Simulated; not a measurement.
## H-type WSe2 bilayer (3R stacking): dipole of the cell against applied field, fitted and tested on a withheld row

System: H-type WSe2 bilayer (3R stacking), 4 Se and 2 W in the cell. Cell as run: a = 3.284, b = 3.284, c = 27.766 Å, angles 90.0, 90.0, 120.0°, 6 atoms. From the study “H-type WSe2 bilayer (3R stacking) in a perpendicular field”.

Method: plane-wave DFT, PBE-D3(BJ), built-in PAW; response to a field along the normal, atoms held. The program's warnings: xc potential rough in thin density. Semilocal functionals give gaps that are too small, and excitons are not included. Spin-orbit coupling is left out, which matters for the bands of elements this heavy.

The table, with one value held back:

| applied field (V/Å) | dipole of the cell (e·Å) |
| --- | --- |
| -0.4 | -0.2281 |
| -0.3 | -0.1701 |
| -0.2 | -0.1122 |
| -0.1 | -0.0543 |
| -0.05 | -0.0253 |
| 0 | ? |
| 0.05 | 0.0326 |
| 0.1 | 0.0615 |
| 0.2 | 0.1194 |
| 0.3 | 0.1773 |
| 0.4 | 0.2353 |

Fit the rows given and predict the dipole of the cell at applied field = 0 V/Å.

**Law.** In a weak field the induced dipole is proportional to the field, so the points should lie on a straight line whose intercept is the permanent dipole. In symbols, p = c0 + c1 F, with dipole of the cell in e·Å.

**Fit.** Least squares on 10 rows: the means are 5.5511e-18 for F and 0.00361 for the value; the sums about the means are Sxx = 0.605 and Sxy = 0.350375. So c1 = Sxy/Sxx = 0.579132 and c0 = 0.00361 − c1 × 5.5511e-18 = 0.00361.

| applied field (V/Å) | computed | fit | computed − fit |
| --- | --- | --- | --- |
| -0.4 | -0.2281 | -0.22804 | -0.00006 |
| -0.3 | -0.1701 | -0.17013 | 0.00003 |
| -0.2 | -0.1122 | -0.11222 | 0.00002 |
| -0.1 | -0.0543 | -0.05430 | 0.00000 |
| -0.05 | -0.0253 | -0.02535 | 0.00005 |
| 0.05 | 0.0326 | 0.03257 | 0.00003 |
| 0.1 | 0.0615 | 0.06152 | -0.00002 |
| 0.2 | 0.1194 | 0.11944 | -0.00004 |
| 0.3 | 0.1773 | 0.17735 | -0.00005 |
| 0.4 | 0.2353 | 0.23526 | 0.00004 |

The slope, 0.579 e Å²/V, is the response of the cell; times 14.40 eV Å it is a polarisability volume α of 8.34 Å³. Over the cell's area of 9.342 Å², 4πα/A = 11.2 Å, which in a slab model is d (1 − 1/ε).

**Prediction.** At applied field = 0 V/Å the law predicts 0.00361 e·Å. The computed value is 0.0036 e·Å, within one unit of its last digit of the prediction. The row lies between fitted rows, so this is an interpolation. The miss is of the size of the rounding of the printed values.

Measured cost of this study's runs, whether or not they are used above (PBE-D3(BJ), WSe2, 6 atoms, k-mesh 18×18×1, cutoff 420 eV), all on 4 threads of Arm Neoverse V1, shared host:

| run | runs | wall time |
| --- | --- | --- |
| SCF, bands and DOS | 1 | 33 s |
| SCF and bands | 10 | 33 to 36 s each |

[Hosts, paths, dates, database ids (printed as entryN), source tags and the programs' standing remarks are cut or masked in the printed files.]

[Maps of the electrostatic potential energy from the program leave out the sawtooth potential of an applied field or a dipole correction, so their vacuum need not be flat; planar profiles and work functions include it.]
